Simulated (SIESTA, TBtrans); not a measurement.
# Transport through 13 atomic layers of ZnS(001), S-terminated, between Pt(100) leads (relaxed at zero bias, lead layers held), part 2 of 3

Which level of theory is enough for the transmission of 13 atomic layers of ZnS(001), S-terminated, between Pt(100) leads (relaxed at zero bias, lead layers held)? The current runs along the third cell vector; the first and last atoms are layers of the leads.

SIESTA 5.4.2 and TBtrans 5.4.2; PBE, numerical atomic orbitals (DZP), PseudoDojo norm-conserving files converted to PSML; other levels are named step by step (the session's first sound run).

So far. Step 2 (Relaxation with the leads held): The path lists 5 of the run's 6 geometries; the energy of the last one is missing from the table. From the first geometry to the last the energy changes by -0.197 eV. Step 3 (Bulk run of the lead): SIESTA lists orbital radii in bohr. The longest on the lead's atoms, 6.39 bohr, is 3.38 Å, so two such orbitals overlap up to 6.77 Å; the nearest atoms of layers two apart are 10.12 Å apart.

## 4. Self-consistent junction, 0 V, case PBE, DZP, periodic

This step: PBE, numerical atomic orbitals (DZP), PseudoDojo norm-conserving files converted to PSML; periodic run of the junction (SIESTA 5.4.2).

System of this step: 13 atomic layers of ZnS(001), S-terminated, between Pt(100) leads as built, then relaxed. The cell holds 39 atoms: 26 Pt, 7 S and 6 Zn. Cell: a = 3.970 Å, b = 3.970 Å, c = 42.733 Å, α = 90.0°, β = 90.0°, γ = 90.0°. Regions: left electrode layer, 8 atoms (8 Pt); scattering region, 23 atoms (10 Pt, 7 S and 6 Zn); right electrode layer, 8 atoms (8 Pt). The structure's axis is c.

The junction runs as a periodic cell, and its Hamiltonian is saved for the transmission.

DEV.fdf

```
SystemLabel DEV
NumberOfAtoms 39
NumberOfSpecies 3
%block ChemicalSpeciesLabel
  1 78 Pt
  2 16 S
  3 30 Zn
%endblock ChemicalSpeciesLabel
LatticeConstant 1.0 Ang
%block LatticeVectors
  3.970000 0.000000 0.000000
  0.000000 3.970000 0.000000
  0.000000 0.000000 42.732621
%endblock LatticeVectors
AtomicCoordinatesFormat Ang
%block AtomicCoordinatesAndAtomicSpecies
  0.000000 0.000000 0.992500 1
  1.985000 1.985000 0.992500 1
  1.985000 0.000000 2.977500 1
  0.000000 1.985000 2.977500 1
  0.000000 0.000000 4.962500 1
  1.985000 1.985000 4.962500 1
  1.985000 0.000000 6.947500 1
  0.000000 1.985000 6.947500 1
  0.000000 -0.000000 8.953928 1
  1.985000 1.985000 8.868537 1
  1.985000 -0.000000 10.838986 1
  0.000000 1.985000 11.028533 1
  -0.000000 -0.000000 12.457603 2
  1.985000 -0.000000 13.779743 3
  1.985000 1.985000 15.088622 2
  -0.000000 1.985000 16.406206 3
  -0.000000 0.000000 17.725629 2
  1.985000 0.000000 19.049772 3
  1.985000 1.985000 20.374450 2
  -0.000000 1.985000 21.700635 3
  -0.000000 0.000000 23.023116 2
  1.985000 0.000000 24.342329 3
  1.985000 1.985000 25.659221 2
  -0.000000 1.985000 26.968586 3
  -0.000000 -0.000000 28.290153 2
  1.985000 0.000000 29.720705 1
  -0.000000 1.985000 29.907138 1
  -0.000000 0.000000 31.798194 1
  1.985000 1.985000 31.884226 1
  1.985000 -0.000000 33.818717 1
  -0.000000 1.985000 33.805601 1
  0.000000 0.000000 35.785121 1
  1.985000 1.985000 35.785121 1
  1.985000 0.000000 37.770121 1
  0.000000 1.985000 37.770121 1
  0.000000 0.000000 39.755121 1
  1.985000 1.985000 39.755121 1
  1.985000 0.000000 41.740121 1
  0.000000 1.985000 41.740121 1
%endblock AtomicCoordinatesAndAtomicSpecies
XC.Functional GGA
XC.Authors PBE
PAO.BasisSize DZP
PAO.EnergyShift 0.01 Ry
PAO.SplitNorm 0.15
Mesh.Cutoff 300 Ry
ElectronicTemperature 300 K
Spin non-polarized
MaxSCFIterations 200
SCF.MustConverge true
SCF.DM.Tolerance 0.0001
SCF.H.Tolerance 0.001 eV
SCF.Mixer.Method Pulay
SCF.Mixer.Weight 0.05
SCF.Mixer.History 10
WriteMullikenPop 1
%block kgrid.MonkhorstPack
  8 0 0 0.0
  0 8 0 0.0
  0 0 2 0.0
%endblock kgrid.MonkhorstPack
%block TS.Elecs
  Left
  Right
%endblock TS.Elecs
%block TS.Elec.Left
  HS ELEC.TSHS
  DM-init bulk
  chemical-potential Left
  semi-inf-direction -A3
  electrode-position 1
  bulk true
  Eta 0.0001 eV
  Out-of-core false
  tbt.Out-of-core false
%endblock TS.Elec.Left
%block TS.Elec.Right
  HS ELEC.TSHS
  DM-init bulk
  chemical-potential Right
  semi-inf-direction +A3
  electrode-position end -1
  bulk true
  Eta 0.0001 eV
  Out-of-core false
  tbt.Out-of-core false
%endblock TS.Elec.Right
%block TS.ChemPots
  Left
  Right
%endblock TS.ChemPots
%block TS.ChemPot.Left
  mu V/2
  contour.eq
    begin
      C-Left
      T-Left
    end
%endblock TS.ChemPot.Left
%block TS.Contour.C-Left
  part circle
  from -150.0 eV + V/2 to -10 kT + V/2
  points 40
  method g-legendre
%endblock TS.Contour.C-Left
%block TS.Contour.T-Left
  part tail
  from prev to inf
  points 10
  method g-fermi
%endblock TS.Contour.T-Left
%block TS.ChemPot.Right
  mu -V/2
  contour.eq
    begin
      C-Right
      T-Right
    end
%endblock TS.ChemPot.Right
%block TS.Contour.C-Right
  part circle
  from -150.0 eV - V/2 to -10 kT - V/2
  points 40
  method g-legendre
%endblock TS.Contour.C-Right
%block TS.Contour.T-Right
  part tail
  from prev to inf
  points 10
  method g-fermi
%endblock TS.Contour.T-Right
TS.Elecs.Neglect.Principal true
TS.Contours.Eq.Pole 2.5 eV
%block TS.Contours.nEq
  neq
%endblock TS.Contours.nEq
%block TS.Contour.nEq.neq
  part line
  from -|V|/2 - 5 kT to |V|/2 + 5 kT
  delta 0.02 eV
  method mid-rule
%endblock TS.Contour.nEq.neq
Diag.ParallelOverK true
SaveElectrostaticPotential true
DM.UseSaveDM true
SolutionMethod diagon
TS.HS.Save true
```

On the command line:

```console
> OMP_NUM_THREADS=1 mpirun -n 4 siesta DEV.fdf > periodic.scf0.out
```

The log of the run:

```text
[set-up: chosen lines alone; mixer, timer, moment and ruler lines and repeats of a warning are left out throughout]
                           *  WELCOME TO SIESTA  *
reinit: Reading from file DEV.fdf
reinit: System Label: DEV
Semicore shell(s) with  8 electrons included in the valence for Pt
Semicore shell(s) with  8 electrons included in the valence for Zn
# WARNING: This information might be incomplete!
siesta: System type = bulk
initatomlists: Number of atoms, orbitals, and projectors:     39   699  1066
redata: Spin configuration                          = none
redata: Mesh Cutoff                                 =   300.0000 Ry
redata: Max. number of SCF Iter                     =      200
Total number of electrons:   630.000000
siesta: k-grid: Number of k-points = 77
Attempting to read DM from file... Failed...
InitMesh: MESH = 48 x 48 x 450 = 1036800
InitMesh: Mesh cutoff (required, used) =   300.000   306.484 Ry
[...]
iscf     Eharris(eV)        E_KS(eV)     FreeEng(eV)     dDmax    Ef(eV) dHmax(eV)
   scf:    1  -127915.225619  -128354.575442  -128354.679583  1.085790  0.408401 58.649360
   scf:    2  -103193.443952  -120359.108114  -120359.230545  0.825805 -0.052942648.486223
   scf:    3  -129949.258090  -128326.671824  -128326.771821  0.756974  0.081733 85.502458
   scf:    4  -128169.126481  -128407.178270  -128407.283526  0.268464 -0.026374 60.990942
   scf:    5  -128231.754672  -128417.321129  -128417.427121  0.152368 -0.059687 63.862867
   scf:    6  -128480.030033  -128495.433006  -128495.539284  0.223749 -0.289993 34.884471
   scf:    7  -128552.048215  -128556.410132  -128556.509580  0.330972 -1.160448 26.020770
   scf:    8  -128560.443149  -128567.450921  -128567.548998  0.084711 -1.305627 21.836467
   scf:    9  -128587.659240  -128580.857142  -128580.959296  0.154985 -1.807841 13.716795
   scf:   10  -128588.316622  -128585.521182  -128585.627192  0.098083 -1.975409  9.844564
   scf:   11  -128586.460730  -128586.540569  -128586.648396  0.022518 -1.987064  6.653090
   scf:   12  -128587.084957  -128586.905625  -128587.013869  0.009757 -1.955923  5.479036
   scf:   13  -128587.521313  -128587.724001  -128587.833899  0.054870 -1.906043  3.595755
   scf:   14  -128587.013564  -128587.688475  -128587.800660  0.037527 -1.939487  2.629203
   scf:   15  -128588.115129  -128587.969850  -128588.081715  0.022306 -1.922287  0.751109
   scf:   16  -128587.982388  -128587.996019  -128588.107687  0.006794 -1.919440  0.610311
   scf:   17  -128587.998795  -128588.000275  -128588.112159  0.004024 -1.919312  0.174262
   scf:   18  -128588.004885  -128588.002855  -128588.114756  0.001287 -1.918916  0.089410
   scf:   19  -128588.007721  -128588.005913  -128588.117808  0.002392 -1.917078  0.204754
   scf:   20  -128588.002566  -128588.005503  -128588.117399  0.000718 -1.918032  0.206938
   scf:   21  -128588.012295  -128588.009723  -128588.121604  0.003013 -1.913671  0.045740
   scf:   22  -128588.010222  -128588.010003  -128588.121891  0.000637 -1.913809  0.055694
   scf:   23  -128588.010256  -128588.010154  -128588.122062  0.000585 -1.914024  0.060012
   scf:   24  -128588.010693  -128588.010498  -128588.122444  0.001203 -1.915374  0.041321
   scf:   25  -128588.010565  -128588.010569  -128588.122554  0.000780 -1.916096  0.039369
   scf:   26  -128588.010642  -128588.010617  -128588.122621  0.000625 -1.917279  0.025181
   scf:   27  -128588.010636  -128588.010635  -128588.122651  0.000468 -1.918473  0.017865
   scf:   28  -128588.010619  -128588.010630  -128588.122665  0.000389 -1.919879  0.015938
   scf:   29  -128588.010596  -128588.010616  -128588.122672  0.000355 -1.921254  0.017878
   scf:   30  -128588.010583  -128588.010603  -128588.122675  0.000198 -1.922151  0.013657
   scf:   31  -128588.010569  -128588.010595  -128588.122668  0.000083 -1.922150  0.023902
   scf:   32  -128588.010564  -128588.010588  -128588.122680  0.000280 -1.923266  0.009205
   scf:   33  -128588.010579  -128588.010586  -128588.122683  0.000126 -1.923486  0.011060
   scf:   34  -128588.010583  -128588.010586  -128588.122688  0.000176 -1.923733  0.008048
   scf:   35  -128588.010585  -128588.010587  -128588.122690  0.000081 -1.923659  0.002588
   scf:   36  -128588.010581  -128588.010584  -128588.122691  0.000095 -1.923898  0.001476
   scf:   37  -128588.010579  -128588.010582  -128588.122692  0.000094 -1.923989  0.001252
   scf:   38  -128588.010581  -128588.010581  -128588.122692  0.000011 -1.924009  0.000755
SCF Convergence by DM+H criterion
max |DM_out - DM_in|         :     0.0000112806
max |H_out - H_in|      (eV) :     0.0007549117
SCF cycle converged after 38 iterations
[...]
siesta: E_KS(eV) =          -128588.0106
[...]
Max    0.290503    constrained
[...]
siesta: Final energy (eV):
siesta:  Band Struct. =  -20738.024541
siesta:       Kinetic =   42226.233079
siesta:       Hartree =  180613.381582
siesta:         Edftu =       0.000000
siesta:       Eso     =       0.000000
siesta:    Ext. field =       0.000000
siesta:         Exch. =  -19818.823496
siesta:         Corr. =   -1265.853578
siesta:     Bulk bias =       0.000000
siesta:   Exch.-corr. =  -21084.677074
siesta:  Ion-electron = -407421.340857
siesta:       Ion-ion =   77078.392688
siesta:       Ekinion =       0.000000
siesta: D3 dispersion =       0.000000
siesta:         Total = -128588.010581
siesta:         Fermi =      -1.924009
[...]
WARNING: BASIS_ENTHALPY and BASIS_HARRIS_ENTHALPY files are deprecated. They will be removed in future releases.
[...]
Job completed
Job completed
```

The job ended after 16 min (4 MPI ranks of Arm Neoverse V2, shared host; peak memory 1.5 GiB).

This step gave:

| Item | Value |
| --- | --- |
| free energy | -128588.1227 eV |
| Fermi energy | -1.924 eV |
| orbitals | 699 |
| lead step | -0.01246 eV |

This run is periodic; the leads' self-energies come in only at the next step. Counted from each run's Fermi level, the end layer's on-site energies lie 0.012 eV from those of the bulk electrode, a small step on average.

## 5. T(E) at 0 V, case PBE, DZP, periodic

This step: PBE, numerical atomic orbitals (DZP), PseudoDojo norm-conserving files converted to PSML; Hamiltonian of the periodic cell between leads' self-energies (TBtrans 5.4.2).

T(E) comes from the Green function of the saved Hamiltonian with both leads attached, energy by energy.

TBT.fdf

```
TS.Voltage 0 eV
TBT.HS DEV.TSHS
%block TBT.k
  14 0 0 0.0
  0 14 0 0.0
  0 0 1 0.0
%endblock TBT.k
%block TBT.Contour.line
  from -1.02 eV to 1.02 eV
  delta 0.04 eV
  method mid-rule
%endblock TBT.Contour.line
TBT.T.Bulk true
TBT.DOS.Gf true
TBT.T.Eig 0
TBT.Elecs.Eta 0.0001 eV
%include DEV.fdf
```

On the command line:

```console
> OMP_NUM_THREADS=1 mpirun -n 4 tbtrans TBT.fdf > periodic.tbt0.out
```

The log of the run:

```text
[set-up: chosen lines alone; mixer, timer, moment and ruler lines and repeats of a warning are left out throughout]
                           *  WELCOME TO TBtrans  *
reinit: Reading from file TBT.fdf
reinit: System Label: DEV
tbt: Number of transport k-points = 100
tbt: Electronic temperature (reference)             =  300.0000 K
tbt: No applied bias
tbt:           >> Electrodes <<
tbt: >> Left
tbt:   Chemical shift                               =    0.000000 eV
tbt:   Electronic temperature                       =  300.000000 K
tbt:   Electrode self-energy imaginary Eta          =  0.1000E-03 eV
tbt: >> Right
tbt:   Chemical shift                               =    0.000000 eV
tbt:   Electronic temperature                       =  300.000000 K
tbt:   Electrode self-energy imaginary Eta          =  0.1000E-03 eV
ts:              >> TBtrans contour <<
 Left principal cell is perfect!
 Right principal cell is perfect!
Region (23): [A]-device
  [ 9 -- 31 ]
  [ 1 -- 8 ]
  [ 9 -- 14 ]
  [ 32 -- 39 ]
  [ 25 -- 31 ]
Region (5): [TRI] device region
tbt: [memory] sum of electrode and sparse: 12.707 MB
tbt: Estimated file size of DEV.TBT.nc: 13.668 MB
[...]
Currents (ensure entire Fermi function window):
Left -> Right, V [V] / I [A]:  0.00000     V /  0.00000     A
Left -> Right, V [V] / P [W]:  0.00000     V /  0.00000     W
```

Run time: 7.4 min. Hardware: 4 MPI ranks; peak memory 0.24 GiB.

This step gave:

- transmission at the Fermi level: 0.001033
- open channels of the lead: 4.118
- conductance: 0.001098 G₀
- conductance per area: 5.40e11 S/m²
- thermopower: -41.99 μV/K

One spin. Transmission against energy, zero at the Fermi level:

```tsv
energy (eV)	transmission
-1.000	3.2e-4
-0.920	3.2e-4
-0.800	3.1e-4
-0.720	3.2e-4
-0.600	3.4e-4
-0.520	3.6e-4
-0.440	3.9e-4
-0.320	4.5e-4
-0.240	5.3e-4
-0.160	6.0e-4
-0.040	8.2e-4
0.000	0.00103
0.040	0.00127
0.160	0.00256
0.240	0.0115
0.320	0.00398
0.440	0.00376
0.520	0.00523
0.600	0.00858
0.720	0.0152
0.800	0.0223
0.920	0.0310
1.000	0.0362
```

At the mean Fermi level; k in fractions of b1, b2. Transmission by k, the first 40 of 100 rows:

```tsv
k1	k2	weight	t
-0.4286	0	0.0102	5.44e-5
-0.3571	0	0.0102	4.60e-5
-0.2857	0	0.0102	1.73e-4
-0.2143	0	0.0102	2.07e-4
-0.1429	0	0.0102	0.0053
-0.07143	0	0.0102	0.028
0	0	0.005102	0.03686
0.5	0	0.005102	5.63e-5
-0.4286	0.07143	0.0102	5.62e-5
-0.3571	0.07143	0.0102	5.59e-5
-0.2857	0.07143	0.0102	3.78e-5
-0.2143	0.07143	0.0102	3.51e-4
-0.1429	0.07143	0.0102	4.55e-4
-0.07143	0.07143	0.0102	0.005147
0	0.07143	0.0102	0.02839
0.07143	0.07143	0.0102	0.005147
0.1429	0.07143	0.0102	4.55e-4
0.2143	0.07143	0.0102	3.51e-4
0.2857	0.07143	0.0102	3.78e-5
0.3571	0.07143	0.0102	5.59e-5
0.4286	0.07143	0.0102	5.62e-5
0.5	0.07143	0.0102	3.10e-5
-0.4286	0.1429	0.0102	2.38e-6
-0.3571	0.1429	0.0102	9.16e-7
-0.2857	0.1429	0.0102	1.79e-6
-0.2143	0.1429	0.0102	2.04e-5
-0.1429	0.1429	0.0102	1.05e-5
-0.07143	0.1429	0.0102	4.44e-4
0	0.1429	0.0102	0.00497
0.07143	0.1429	0.0102	4.44e-4
0.1429	0.1429	0.0102	1.05e-5
0.2143	0.1429	0.0102	2.04e-5
0.2857	0.1429	0.0102	1.79e-6
0.3571	0.1429	0.0102	9.16e-7
0.4286	0.1429	0.0102	2.38e-6
0.5	0.1429	0.0102	4.53e-6
-0.4286	0.2143	0.0102	1.51e-5
-0.3571	0.2143	0.0102	5.97e-6
-0.2857	0.2143	0.0102	9.47e-6
-0.2143	0.2143	0.0102	2.33e-5
```

Mulliken DOS an atom, one spin over height of the atomic layer and energy from the Fermi level.

Values in states/eV, 12 rows by 16 columns, each cell a mean:
```
0.14 0.12 0.07 0.04 0.02 0.01 0.01 0.01 0.01 0.01 0.02 0.04 0.07 0.11 0.13 0.13
0.17 0.13 0.07 0.03 0.02 0.01 0.01 0.00 0.01 0.01 0.02 0.03 0.07 0.13 0.16 0.18
0.19 0.18 0.11 0.03 0.02 0.01 0.01 0.00 0.01 0.01 0.01 0.03 0.10 0.18 0.18 0.17
0.29 0.27 0.17 0.04 0.02 0.01 0.00 0.00 0.00 0.01 0.01 0.03 0.15 0.26 0.28 0.22
0.59 0.46 0.20 0.04 0.02 0.01 0.00 0.00 0.00 0.01 0.02 0.04 0.17 0.41 0.52 0.58
0.89 0.58 0.20 0.05 0.02 0.01 0.00 0.00 0.00 0.01 0.02 0.05 0.18 0.56 0.81 0.98
1.01 0.64 0.19 0.05 0.02 0.01 0.00 0.00 0.00 0.01 0.02 0.05 0.17 0.60 0.94 1.12
0.98 0.59 0.15 0.05 0.02 0.01 0.00 0.00 0.00 0.01 0.02 0.05 0.14 0.54 0.91 1.04
0.80 0.49 0.13 0.04 0.01 0.00 0.00 0.00 0.00 0.00 0.01 0.03 0.11 0.45 0.74 0.73
0.76 0.45 0.11 0.03 0.01 0.00 0.00 0.00 0.00 0.00 0.01 0.03 0.09 0.41 0.71 0.71
0.67 0.44 0.10 0.03 0.01 0.00 0.00 0.00 0.00 0.00 0.01 0.02 0.09 0.40 0.64 0.54
0.66 0.48 0.10 0.02 0.01 0.00 0.00 0.00 0.00 0.00 0.01 0.02 0.08 0.42 0.63 0.57
```
Columns: height of the atomic layer (Å) from 8.91 to 33.8 (not evenly spaced); rows upwards: energy from the Fermi level (eV) from -1 to 1.

One spin. The open channels of the lead by energy, zero at the Fermi level:

energy (eV), open channels of the lead and a bar from the least value:
```
   -1.000       3.94 #####################
   -0.920       3.94 #####################
   -0.880       3.98 #####################
   -0.800       3.92 #####################
   -0.720       4.00 #####################
   -0.640       4.12 ######################
   -0.600       4.26 ########################
   -0.520       4.26 ########################
   -0.440       4.26 ########################
   -0.360       4.38 #########################
   -0.320       4.53 ##########################
   -0.240       4.79 ############################
   -0.160       4.99 ##############################
   -0.120       4.89 #############################
   -0.040       4.44 #########################
    0.000       4.12 ######################
    0.040       3.74 ###################
    0.120       3.07 #############
    0.160       2.80 ###########
    0.240       2.45 ########
    0.320       2.37 #######
    0.360       1.88 ###
    0.440       1.87 ###
    0.520       1.58 
    0.600       1.62 
    0.640       1.70 #
    0.720       1.78 ##
    0.800       1.70 #
    0.880       1.70 #
    0.920       1.70 #
    1.000       1.70 #
```

One spin; device region. Table of density of states, device by energy, zero at the Fermi level; read off at these points:

```tsv
energy (eV)	density of states, device (states/eV)
-1.000	6.28
-0.920	6.71
-0.800	6.08
-0.720	6.30
-0.600	6.99
-0.520	7.04
-0.440	7.26
-0.320	8.41
-0.240	10.1
-0.160	10.6
-0.040	9.42
0.000	10.7
0.040	8.82
0.160	8.02
0.240	6.82
0.320	5.53
0.440	2.74
0.480	3.55
0.520	3.00
0.600	2.08
0.720	2.21
0.800	1.80
0.920	1.73
1.000	1.72
```

The conductance is 0.00110 G0. The thermopower is negative, since T(E) rises through the Fermi level. By hand: With G0 = 2e²/h = 77.48 µS, G = 0.00110 × 77.48 µS = 0.0851 µS, a resistance of 11.8 MΩ a cell. Mott's formula S = −(π²k²T/3e) d ln T/dE has the factor 7.33 µV/K × eV at 300 K; T(−0.05 eV) = 8.20e-4 and T(+0.05 eV) = 0.001376 give a slope of 5.18 per eV and S ≈ -38.0 µV/K, against -42.0 from the full integral. Per area that is a resistance of 1.85 Ω µm². The largest transmission lies at normal incidence, 0.037.

(Continued in part 3 of 3.)

[Logs are printed without paths, hosts, clocks, repeated set-up lines and the standing remarks that a program may print on its own settings, such as how far it seeks lower states.]

[Hosts, paths, dates, database ids (printed as entryN), source tags and the programs' standing remarks are cut or masked in the printed files.]

[The hand estimate by Mott's formula is printed only where it lies within 25 % of the full integral.]
